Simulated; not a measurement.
# Simulated STM of Ni(110)-(1x3) missing row, part 4 of 4

What would an STM show on Ni(110)-(1x3) missing row at several biases?

Plane-wave DFT, r2SCAN, built-in PAW (the session's first sound run).

So far, work function, upper face (eV): step 2 (relaxation, r2SCAN) 4.51; step 3 (images and spectra, r2SCAN) 4.54; step 4 (another functional: hamiltonian.xc = "rpbe") 4.49.

**5. Another functional: hamiltonian.xc = "pbe"**

This step: plane-wave DFT, PBE, built-in PAW; Tersoff-Hamann images, but for the change named below.

The geometry is kept and the functional is PBE; other changes against the main runs: but for the change named below files and cutoff 500 → 420.

File input.yaml:

```yaml
crystal:
  lattice:
    - [10.56, 0.0, 0.0]
    - [0.0, 2.4890158698, 0.0]
    - [0.0, 0.0, 21.9780317396]
  atoms:
    - { symbol: Ni, position: [1.7e-09, 0.0, 0.3867498282], spin: 0.7 }
    - { symbol: Ni, position: [0.3333333317, 0.0, 0.3867498282], spin: 0.7 }
    - { symbol: Ni, position: [0.6666666667, 0.0, 0.3867498282], spin: 0.7 }
    - { symbol: Ni, position: [0.1666666667, 0.5, 0.4433749141], spin: 0.7 }
    - { symbol: Ni, position: [0.5000000017, 0.5, 0.4433749141], spin: 0.7 }
    - { symbol: Ni, position: [0.8333333317, 0.5, 0.4433749141], spin: 0.7 }
    - { symbol: Ni, position: [0.0001396224, 0.0, 0.4959691873], spin: 0.7 }
    - { symbol: Ni, position: [0.3331937109, 0.0, 0.4959691873], spin: 0.7 }
    - { symbol: Ni, position: [0.6666666667, 0.0, 0.5011333534], spin: 0.7 }
    - { symbol: Ni, position: [0.1666666667, 0.5, 0.5553492168], spin: 0.7 }
    - { symbol: Ni, position: [0.4974625293, 0.5, 0.5540016747], spin: 0.7 }
    - { symbol: Ni, position: [0.835870804, 0.5, 0.5540016747], spin: 0.7 }
    - { symbol: Ni, position: [0.0009545702, 0.0, 0.6045718675], spin: 0.7 }
    - { symbol: Ni, position: [0.3323787631, 0.0, 0.6045718675], spin: 0.7 }
magnetization:
  spin_polarized: true
kpoints:
  mp_grid: { grid: [6, 24, 1] }
hamiltonian:
  xc: pbe
scf:
  occupations: { method: fermi_dirac, width: 0.05 }
  convergence: { dr2_threshold: 1.0e-09 }
  n_extra_bands: 28
efield:
  axis: 3
  dipole_correction: true
  ramp_position: 0.97
  ramp_width: 0.06
output:
  band_densities: [{ e_range: [-0.5, 0] }, { e_range: [0, 0.5] }]
  write_potential: true
  write_density: true
  volumetric_format: npy
```

Command:

```console
dft run input.yaml --threads 8 --pin off --max-ram 12288MiB --backend cpu --events-out ev --progress --plain --runs-dir out
```

Numbers of over 12 decimals in the logs are rounded to 6 here.

The program printed:

```text
[...]
Crystal: 14 atoms, lattice volume = 577.671 Å³
Basis set: ecut = 420 eV, 11287 PW (Γ)
Bands: 154, of which v1, the nominal top of the filled ones, is band 126 counted from 1 (125 counted from 0)
Symmetry: 4 space group operations
k-points: 52 of 144
[...]
Starting moments: Σ|m| = 9.8 μB on 14 of 14 sites
[...]
SCF iter   1: F=—  HF=-81735.044471 eV  |F-HF|=—  |Δ(HF+E_count)|=         —  Δρ=3.18e-2 (↑2.48e-2 ↓3.18e-2)  dr2=1.44e1  dr2_m=3.38e0  M=12.393 μB ∫|m|=12.983 μB  β_m=1.00  ethr=3.10e-3  p=0.000 e·Å  D=7.09e-7 V/Å  ΔV_dip=-0.00 eV  dr2_dipole=5.14e-2  V_vac-E_F(+/−)=6.98/6.98 eV  ⟨swp⟩=10.1  Hψ=81295  notcnv=0  defer=674
[...]
SCF iter  21: F=-81748.470774 eV  HF=-81748.470774 eV  |F-HF|=1.60e-10  |Δ(HF+E_count)|=  1.16e-10  Δρ=1.06e-7 (↑4.39e-8 ↓1.06e-7)  dr2=7.25e-11  dr2_m=8.26e-12  M=10.014 μB ∫|m|=11.342 μB  ethr=1.00e-12  p=-0.028 e·Å  D=-8.74e-3 V/Å  ΔV_dip=0.19 eV  dr2_dipole=1.01e-12  V_vac-E_F(+/−)=4.66/4.47 eV  ⟨swp⟩=13.8  Hψ=63587  notcnv=0
SCF 1 converged in 21 iterations: F = -81748.470774 eV  dr2 = 7.25e-11
[...]
SCF converged after 21 iterations
Magnetization: 10.0141 μB (131.0071 up, 120.9929 down)
Absolute magnetization: 11.3517 μB (∫|ρ↑−ρ↓|, with the PAW one-centre terms)
[...]
Per-site moments (μB) at R_I (Å): [(0.782200, 0.990176), (0.782200, 0.990176), (0.815620, 1.026719), (0.703260, 1.008506), (0.702130, 1.002996), (0.702130, 1.002996), (0.761151, 0.984592), (0.761151, 0.984592), (0.699552, 1.018094), (0.696186, 0.991833), (0.750565, 0.995410), (0.750565, 0.995410), (0.784416, 0.984592), (0.784416, 0.984592)]
Free energy (F): -81748.470774 eV
[...]
Internal energy: -81748.252395 eV  (E = F + TS)
E sigma→0 (E₀):  -81748.361585 eV
Entropy (-TS):   -0.218379 eV (-15.599 meV/atom)
Fermi energy:    1.477748 eV
Dipole field:    D = -0.008738 V/Å  (p = -0.027894 e·Å, saw-weighted, corrected)
Work function:   Φ+ = 4.6619 eV   Φ− = 4.4699 eV
[...]
--- Band table (eV; the first three rows and the last of 104) ---
  k-point 0 ↑: bands = [... 122 lower, 0.6618, 0.7522, 0.7546, 0.7683, 0.8369, 0.8561, 0.8586, 0.8864, ... 24 higher]
  k-point 1 ↑: bands = [... 122 lower, 0.6692, 0.7067, 0.7490, 0.7763, 0.8233, 0.8325, 0.8332, 0.8628, ... 24 higher]
  k-point 2 ↑: bands = [... 122 lower, 0.6373, 0.7286, 0.7358, 0.7888, 0.7943, 0.8176, 0.8283, 0.8294, ... 24 higher]
  k-point 51 ↓: bands = [... 122 lower, 1.7850, 1.7895, 1.8984, 1.9157, 2.6169, 2.9091, 3.0482, 3.2008, ... 24 higher]
--- Band densities, each state counted as filled ---
  window                                       electrons  max residual (eV)  cut levels
  e_range: [-0.5, 0]                1.520833 + 11.625000             2.6e-6           0
  e_range: [0, 0.5]                  1.180556 + 9.604167             4.2e-4           0
```

Run time: 6.4 min. Hardware: 8 threads of Arm Neoverse V2, shared host; peak memory 9.9 GiB; 50 min of CPU time.

Numbers from this step:

- energy at zero smearing: -81748.3616 eV
- total moment: 10.01 μB
- work function, upper face: 4.662 eV
- work function, lower face: 4.470 eV
- dipole along the normal: -0.02789 e·Å
- decay constant at -0.5 V: 1.174 Å⁻¹
- decay constant at +0.5 V: 1.111 Å⁻¹
- step between the vacuum levels: 0.1920 eV

Tip height over the top atom over a1 and a2. Constant current at the density 1.208e-04 e/Å^3, sample bias -0.5 V.

Ten even steps from '0' (1.82 Å) to '9' (3.25 Å):
```
999888999998642000246899
999888999998642000246899
999888999998642000246899
999888999998642000246899
999888999998642000246899
999888999998642000246899
999888999998642101246899
999888999998642101246899
999888999998642101246899
999888999998642101246899
999888999998642101246899
999888999998642000246899
999888999998642000246899
999888999998642000246899
999888999998642000246899
999888999998642000246899
999888999998642000246899
999888999998642000246899
```
Columns: a1 from 0 to 0.958; rows upwards: a2 from 0 to 0.944.

Tip height over the top atom over a1 and a2. Constant current at the density 1.236e-04 e/Å^3, sample bias -0.5 V, tip polarisation 0.4 along the up spin.

Values in Å, 12 rows by 16 columns, each cell a mean:
```
3.24 3.19 3.08 3.08 3.19 3.24 3.19 3.04 2.69 2.30 1.87 1.87 2.30 2.69 3.04 3.19
3.24 3.19 3.08 3.08 3.19 3.24 3.19 3.03 2.69 2.30 1.88 1.88 2.30 2.69 3.03 3.19
3.24 3.18 3.07 3.07 3.18 3.24 3.18 3.03 2.68 2.30 1.88 1.88 2.30 2.68 3.03 3.18
3.23 3.18 3.07 3.07 3.18 3.23 3.18 3.02 2.68 2.30 1.89 1.89 2.30 2.68 3.02 3.18
3.23 3.17 3.06 3.06 3.17 3.23 3.17 3.02 2.67 2.29 1.89 1.89 2.29 2.67 3.02 3.17
3.22 3.17 3.06 3.06 3.17 3.22 3.17 3.02 2.67 2.29 1.89 1.89 2.29 2.67 3.02 3.17
3.23 3.17 3.06 3.06 3.17 3.23 3.17 3.02 2.67 2.29 1.89 1.89 2.29 2.67 3.02 3.17
3.23 3.17 3.07 3.07 3.17 3.23 3.18 3.02 2.67 2.30 1.89 1.89 2.30 2.67 3.02 3.18
3.23 3.18 3.07 3.07 3.18 3.23 3.18 3.03 2.68 2.30 1.88 1.88 2.30 2.68 3.03 3.18
3.24 3.19 3.08 3.08 3.19 3.24 3.19 3.03 2.68 2.30 1.88 1.88 2.30 2.68 3.03 3.19
3.24 3.19 3.08 3.08 3.19 3.24 3.19 3.04 2.69 2.30 1.87 1.87 2.30 2.69 3.04 3.19
3.24 3.19 3.09 3.09 3.19 3.24 3.19 3.04 2.69 2.30 1.87 1.87 2.30 2.69 3.04 3.19
```
Columns: a1 from 0 to 0.958; rows upwards: a2 from 0 to 0.944.

Tip height over the top atom over a1 and a2. Constant current at the density 1.485e-04 e/Å^3, sample bias +0.5 V.

Ten even steps from '0' (1.95 Å) to '9' (3.26 Å):
```
999888999998642000246899
999888999998642000246899
999888999997642000246799
999888999997642000246799
999888999997642000246799
999888999987642000246789
999888999987642000246789
999888999987642000246789
999888999987642000246789
999888999987642000246789
999888999987642000246789
999888999987642000246789
999888999997642000246799
999888999997642000246799
999888999997642000246799
999888999998642000246899
999888999998642000246899
999888999998642000246899
```
Columns: a1 from 0 to 0.958; rows upwards: a2 from 0 to 0.944.

Tip height over the top atom over a1 and a2. Constant current at the density 1.268e-04 e/Å^3, sample bias +0.5 V, tip polarisation 0.4 along the up spin.

Ten even steps from '0' (2.07 Å) to '9' (3.24 Å):
```
999888999998642000246899
999888999998642000246899
999888999997642000246799
999888999997642000246799
999888999997642000246799
999888999997642000246799
998878899987642000246789
998878899987642000246789
998878899987642000246789
998878899987642000246789
998878899987642000246789
999888999997642000246799
999888999997642000246799
999888999997642000246799
999888999997642000246799
999888999998642000246899
999888999998642000246899
999888999998642000246899
```
Columns: a1 from 0 to 0.958; rows upwards: a2 from 0 to 0.944.

The work function comes to 4.66 eV, +0.12 eV from the first level.

**6. Varying the input**

This step: plane-wave DFT, r2SCAN, built-in PAW; Tersoff-Hamann images.

A run with a changed input: it repeats the earlier run that gave the images with kpoints.mp_grid.grid from [6, 24, 1] to [2, 6, 1]; its output block differs too.

input.yaml: that of step 5 with these lines changed.

```diff
@@ -23,5 +23,5 @@
 kpoints:
-  mp_grid: { grid: [6, 24, 1] }
+  mp_grid: { grid: [2, 6, 1] }
 hamiltonian:
-  xc: pbe
+  xc: r2scan
 scf:
```

The program printed:

```text
[...]
Crystal: 14 atoms, lattice volume = 577.671 Å³
Basis set: ecut = 500 eV, 14763 PW (Γ), exchange–correlation on 320×80×648 points (64 copies of the dense FFT grid, shifted against one another)
Bands: 154, of which v1, the nominal top of the filled ones, is band 126 counted from 1 (125 counted from 0)
Symmetry: 4 space group operations
k-points: 8 of 12
[...]
Starting moments: Σ|m| = 9.8 μB on 14 of 14 sites
[...]
SCF iter   1: F=—  HF=-81808.989560 eV  |F-HF|=—  |Δ(HF+E_count)|=         —  Δρ=2.34e-2 (↑2.34e-2 ↓2.11e-2)  dr2=1.47e1  dr2_τ=8.90e-2  dr2_m=1.76e0  M=11.105 μB ∫|m|=11.797 μB  β_m=1.00  ethr=3.10e-3  p=0.000 e·Å  D=4.25e-8 V/Å  ΔV_dip=-0.00 eV  dr2_dipole=4.40e-2  V_vac-E_F(+/−)=7.40/7.40 eV  ⟨swp⟩=10.3  Hψ=13008  notcnv=0  defer=94
[...]
SCF iter  54: F=-81825.695201 eV  HF=-81825.695201 eV  |F-HF|=4.80e-10  |Δ(HF+E_count)|=  1.02e-10  Δρ=2.41e-7 (↑1.52e-8 ↓2.41e-7)  dr2=4.07e-10  dr2_τ=1.02e-12  dr2_m=7.28e-11  M=11.177 μB ∫|m|=13.688 μB  ethr=1.00e-12  p=-0.045 e·Å  D=-1.40e-2 V/Å  ΔV_dip=0.31 eV  dr2_dipole=4.38e-12  V_vac-E_F(+/−)=4.58/4.27 eV  ⟨swp⟩=4.3  Hψ=6018  notcnv=0
SCF 1 converged in 54 iterations: F = -81825.695201 eV  dr2 = 4.07e-10
[...]
Symmetry: 2 space group operations
[...]
SCF iter  17: F=-81825.723378 eV  HF=-81825.723378 eV  |F-HF|=5.09e-10  |Δ(HF+E_count)|=  4.37e-11  Δρ=6.16e-8 (↑1.01e-8 ↓6.16e-8)  dr2=4.43e-11  dr2_τ=6.02e-14  dr2_m=3.89e-12  M=11.260 μB ∫|m|=13.766 μB  ethr=1.00e-12  p=-0.032 e·Å  D=-1.01e-2 V/Å  ΔV_dip=0.22 eV  dr2_dipole=4.68e-13  V_vac-E_F(+/−)=4.54/4.32 eV  ⟨swp⟩=1.0  Hψ=4992  notcnv=0
SCF 2 converged in 17 iterations: F = -81825.723378 eV  dr2 = 4.43e-11
[...]
SCF iter   2: F=-81825.723378 eV  HF=-81825.723378 eV  |F-HF|=8.73e-11  |Δ(HF+E_count)|=  1.75e-10  Δρ=3.37e-8 (↑3.37e-8 ↓2.72e-8)  dr2=2.95e-11  dr2_τ=2.48e-14  dr2_m=2.29e-13  M=11.260 μB ∫|m|=13.766 μB  ethr=1.00e-12  p=-0.032 e·Å  D=-1.01e-2 V/Å  ΔV_dip=0.22 eV  dr2_dipole=3.54e-13  V_vac-E_F(+/−)=4.54/4.32 eV  ⟨swp⟩=10.9  Hψ=8661  notcnv=0
SCF 3 converged in 2 iterations: F = -81825.723378 eV  dr2 = 2.95e-11
[...]
SCF converged after 2 iterations
Stability not told: the SCF's own minimisation came to no verdict on its close; the lowest value that the minimisation read is 7.1e-2 (residual 1.0e-1): no lower mode is shown, and none is ruled out
Magnetization: 11.2605 μB (131.6302 up, 120.3698 down)
Absolute magnetization: 13.7766 μB (∫|ρ↑−ρ↓|, with the PAW one-centre terms)
[...]
Per-site moments (μB) at R_I (Å): [(0.955364, 0.990176), (0.937399, 0.990176), (1.027197, 1.026719), (0.771065, 1.008506), (0.717626, 1.002996), (0.844196, 1.002996), (0.828753, 0.984592), (0.797696, 0.984592), (0.715173, 1.018094), (0.814155, 0.991833), (0.901343, 0.995410), (0.851447, 0.995410), (0.937822, 0.984592), (0.942687, 0.984592)]
Free energy (F): -81825.723378 eV
[...]
Internal energy: -81825.612826 eV  (E = F + TS)
E sigma→0 (E₀):  -81825.668102 eV
Entropy (-TS):   -0.110552 eV (-7.897 meV/atom)
Fermi energy:    1.567245 eV
Dipole field:    D = -0.010066 V/Å  (p = -0.032136 e·Å, saw-weighted, corrected)
Work function:   Φ+ = 4.5430 eV   Φ− = 4.3217 eV
[...]
--- Band table (eV; the first three rows and the last of 16) ---
  k-point 0 ↑: bands = [... 122 lower, 0.2295, 0.2776, 0.3106, 0.3436, 0.4395, 0.4766, 0.4869, 0.5406, ... 24 higher]
  k-point 1 ↑: bands = [... 122 lower, 0.2304, 0.2442, 0.2793, 0.3156, 0.3585, 0.3811, 0.4308, 0.5087, ... 24 higher]
  k-point 2 ↑: bands = [... 122 lower, 0.3454, 0.3589, 0.4036, 0.4424, 0.4951, 0.5185, 0.5301, 0.5777, ... 24 higher]
  k-point 7 ↓: bands = [... 122 lower, 2.1399, 2.1868, 2.2928, 2.3133, 2.5478, 2.9432, 3.0241, 3.1948, ... 24 higher]
--- Band densities, each state counted as filled ---
  window                                       electrons  max residual (eV)  cut levels
  e_range: [-0.5, 0]                 0.833333 + 7.333333             3.0e-6           0
  e_range: [0, 0.5]                  1.000000 + 7.500000             3.5e-5           0
```

It took 21 min on 8 threads; peak memory 5.8 GiB; 2.7 h of CPU time.

```
                                                   quantity  this run  earlier run  difference
                             work function, upper face (eV)     4.543        4.543     -2.2e-4
                             work function, lower face (eV)     4.322        4.229       0.093
                              dipole along the normal (e·Å)  -0.03214     -0.04565       0.014
                                          total moment (μB)     11.26        11.31      -0.051
                             decay constant at -0.5 V (Å⁻¹)     1.192        1.198     -0.0058
               corrugation at -0.5 V, setpoint from 3 Å (Å)     1.131       0.9782        0.15
corrugation at -0.5 V, setpoint from 3 Å, polarised tip (Å)     1.106       0.9791        0.13
                             decay constant at +0.5 V (Å⁻¹)     1.133        1.131      0.0025
               corrugation at +0.5 V, setpoint from 3 Å (Å)     1.167       0.9267        0.24
```

What moves beyond 0.01 in its unit (for the dipole 0.5 % and 5e-5 e·Å, for corrugations under 0.1 Å a tenth of their size): dipole along the normal (+0.0135 e·Å), corrugation at +0.5 V, setpoint from 3 Å (+0.24 Å), corrugation at -0.5 V, setpoint from 3 Å (+0.153 Å), corrugation at -0.5 V, setpoint from 3 Å, polarised tip (+0.127 Å) and work function, lower face (+0.0928 eV), among others.

The change shows in the results, which are not taken further.

**7. Varying the input**

Another changed input: it repeats the earlier run that gave the images with kpoints.mp_grid.grid from [6, 24, 1] to [4, 16, 1]; its output block differs too.

input.yaml: that of step 6 with these lines changed.

```diff
@@ -23,3 +23,3 @@
 kpoints:
-  mp_grid: { grid: [2, 6, 1] }
+  mp_grid: { grid: [4, 16, 1] }
 hamiltonian:
```

The program printed:

```text
[...]
Crystal: 14 atoms, lattice volume = 577.671 Å³
Basis set: ecut = 500 eV, 14763 PW (Γ), exchange–correlation on 320×80×648 points (64 copies of the dense FFT grid, shifted against one another)
Bands: 154, of which v1, the nominal top of the filled ones, is band 126 counted from 1 (125 counted from 0)
Symmetry: 4 space group operations
k-points: 27 of 64
[...]
Starting moments: Σ|m| = 9.8 μB on 14 of 14 sites
[...]
SCF iter   1: F=—  HF=-81808.862986 eV  |F-HF|=—  |Δ(HF+E_count)|=         —  Δρ=2.50e-2 (↑2.50e-2 ↓2.23e-2)  dr2=1.48e1  dr2_τ=8.95e-2  dr2_m=2.08e0  M=11.390 μB ∫|m|=12.093 μB  β_m=1.00  ethr=3.10e-3  p=0.000 e·Å  D=4.25e-8 V/Å  ΔV_dip=-0.00 eV  dr2_dipole=3.97e-2  V_vac-E_F(+/−)=7.41/7.41 eV  ⟨swp⟩=10.2  Hψ=43643  notcnv=0  defer=339
[...]
SCF iter  46: F=-81825.624675 eV  HF=-81825.624675 eV  |F-HF|=6.40e-10  |Δ(HF+E_count)|=  2.91e-11  Δρ=2.70e-7 (↑3.15e-8 ↓2.70e-7)  dr2=4.90e-10  dr2_τ=1.06e-12  dr2_m=8.29e-11  M=11.597 μB ∫|m|=14.072 μB  ethr=1.00e-12  p=-0.045 e·Å  D=-1.42e-2 V/Å  ΔV_dip=0.31 eV  dr2_dipole=1.92e-12  V_vac-E_F(+/−)=4.54/4.23 eV  ⟨swp⟩=5.7  Hψ=20747  notcnv=0
SCF 1 converged in 46 iterations: F = -81825.624675 eV  dr2 = 4.90e-10
[...]
Symmetry: 2 space group operations
k-points: 27 of 64 (time reversal used)
[...]
SCF iter   4: F=—  HF=-81825.624675 eV  |F-HF|=—  |Δ(HF+E_count)|=   2.40e-9  Δρ=1.66e-6 (↑1.58e-6 ↓1.66e-6)  dr2=9.21e-8  dr2_τ=9.53e-11  dr2_m=9.62e-11  M=11.597 μB ∫|m|=14.072 μB  β_m=1.20  ethr=1.00e-12  p=-0.045 e·Å  D=-1.42e-2 V/Å  ΔV_dip=0.31 eV  dr2_dipole=3.18e-9  V_vac-E_F(+/−)=4.54/4.23 eV  ⟨swp⟩=2.0  Hψ=27056  notcnv=0  κ⁻¹=5.1e-1(r=2)
[...]
SCF converged after 46 iterations
[...]
Magnetization: 11.5968 μB (131.7984 up, 120.2016 down)
Absolute magnetization: 14.0834 μB (∫|ρ↑−ρ↓|, with the PAW one-centre terms)
[...]
Per-site moments (μB) at R_I (Å): [(0.939853, 0.990176), (0.939853, 0.990176), (1.029956, 1.026719), (0.778734, 1.008506), (0.781776, 1.002996), (0.781776, 1.002996), (0.864821, 0.984592), (0.864821, 0.984592), (0.799841, 1.018094), (0.875057, 0.991833), (0.931721, 0.995410), (0.931721, 0.995410), (0.950888, 0.984592), (0.950888, 0.984592)]
Free energy (F): -81825.624675 eV
[...]
Internal energy: -81825.514525 eV  (E = F + TS)
E sigma→0 (E₀):  -81825.569600 eV
Entropy (-TS):   -0.110150 eV (-7.868 meV/atom)
Fermi energy:    1.598219 eV
Dipole field:    D = -0.014207 V/Å  (p = -0.045356 e·Å, saw-weighted, corrected)
Work function:   Φ+ = 4.5387 eV   Φ− = 4.2265 eV
[...]
--- Band table (eV; the first three rows and the last of 54) ---
  k-point 0 ↑: bands = [... 122 lower, 0.2879, 0.3183, 0.3247, 0.3578, 0.4900, 0.5124, 0.5381, 0.5530, ... 24 higher]
  k-point 1 ↑: bands = [... 122 lower, 0.2584, 0.3249, 0.3328, 0.3901, 0.4834, 0.4904, 0.5034, 0.5065, ... 24 higher]
  k-point 2 ↑: bands = [... 122 lower, 0.2570, 0.2842, 0.3039, 0.3874, 0.4095, 0.4163, 0.4465, 0.5006, ... 24 higher]
  k-point 26 ↓: bands = [... 122 lower, 2.1559, 2.2188, 2.3396, 2.3486, 2.5684, 2.9221, 3.1871, 3.3039, ... 24 higher]
--- Band densities, each state counted as filled ---
  window                                       electrons  max residual (eV)  cut levels
  e_range: [-0.5, 0]                 1.265625 + 7.312500             2.4e-6           0
  e_range: [0, 0.5]                  0.890625 + 7.562500             9.5e-6           0
```

Wall time 15 min (8 threads); peak memory 8.8 GiB; 2 h of CPU time.

```
                                                   quantity  this run  earlier run  difference
                             work function, upper face (eV)     4.539        4.543     -0.0044
                             work function, lower face (eV)     4.226        4.229     -0.0024
                              dipole along the normal (e·Å)  -0.04536     -0.04565      2.9e-4
                                          total moment (μB)     11.60        11.31        0.29
                             decay constant at -0.5 V (Å⁻¹)     1.196        1.198     -0.0018
               corrugation at -0.5 V, setpoint from 3 Å (Å)    0.9774       0.9782     -8.1e-4
corrugation at -0.5 V, setpoint from 3 Å, polarised tip (Å)    0.9794       0.9791      2.1e-4
                             decay constant at +0.5 V (Å⁻¹)     1.133        1.131      0.0028
               corrugation at +0.5 V, setpoint from 3 Å (Å)    0.9425       0.9267       0.016
```

What moves beyond 0.01 in its unit (for the dipole 0.5 % and 5e-5 e·Å, for corrugations under 0.1 Å a tenth of their size): total moment (+0.285 μB), corrugation at +0.5 V, setpoint from 3 Å (+0.0157 Å) and dipole along the normal (+0.000294 e·Å).

The change shows in the results, which are not taken further.

**8. Results**

- work function: 4.54 eV
- filled states, sample bias -0.1 V, setpoint the mean density at 3 Å: corrugation 0.79 Å, highest over Ni
- filled states, sample bias -0.1 V, setpoint the mean density at 5 Å: corrugation 0.39 Å, highest over Ni
- filled states, sample bias -0.5 V, setpoint the mean density at 3 Å: corrugation 0.98 Å, highest over Ni
- filled states, sample bias -0.5 V, setpoint the mean density at 5 Å: corrugation 0.51 Å, highest over Ni
- filled states, sample bias -1 V, setpoint the mean density at 3 Å: corrugation 1.2 Å, highest over Ni
- filled states, sample bias -1 V, setpoint the mean density at 5 Å: corrugation 0.68 Å, highest over Ni
- empty states, sample bias +0.1 V, setpoint the mean density at 3 Å: corrugation 0.56 Å, highest over Ni
- empty states, sample bias +0.1 V, setpoint the mean density at 5 Å: corrugation 0.25 Å, highest over Ni
- empty states, sample bias +0.5 V, setpoint the mean density at 3 Å: corrugation 0.93 Å, highest over Ni
- empty states, sample bias +0.5 V, setpoint the mean density at 5 Å: corrugation 0.60 Å, highest over Ni
- empty states, sample bias +1 V, setpoint the mean density at 3 Å: corrugation 1.0 Å, highest over Ni
- empty states, sample bias +1 V, setpoint the mean density at 5 Å: corrugation 0.65 Å, highest over Ni

The bright spots lie over Ni in the filled states and over Ni in the empty states, with corrugations from 0.25 to 1.2 Å. Between 3 and 5 Å the density falls as exp(−2κz) with κ from 1.13 to 1.21 Å⁻¹, so the current drops by a factor of 9.6 to 11 per ångström. A spin-polarised tip changes the corrugation; over all biases run the largest change is from 0.79 to 0.91 Å. Windows of 0.1 eV or less hold few states of the mesh, so their images are sensitive to sampling. The Tersoff-Hamann model takes an s-wave tip and leaves out forces between tip and sample. The in-plane cell was held at the value typed in, not relaxed. The magnetic order is the one reached from the typed start; other orders were not compared.

[Logs are printed without paths, hosts, clocks, repeated set-up lines and the standing remarks that a program may print on its own settings, such as how far it seeks lower states.]

[Hosts, paths, dates, database ids (printed as entryN), source tags and the programs' standing remarks are cut or masked in the printed files.]
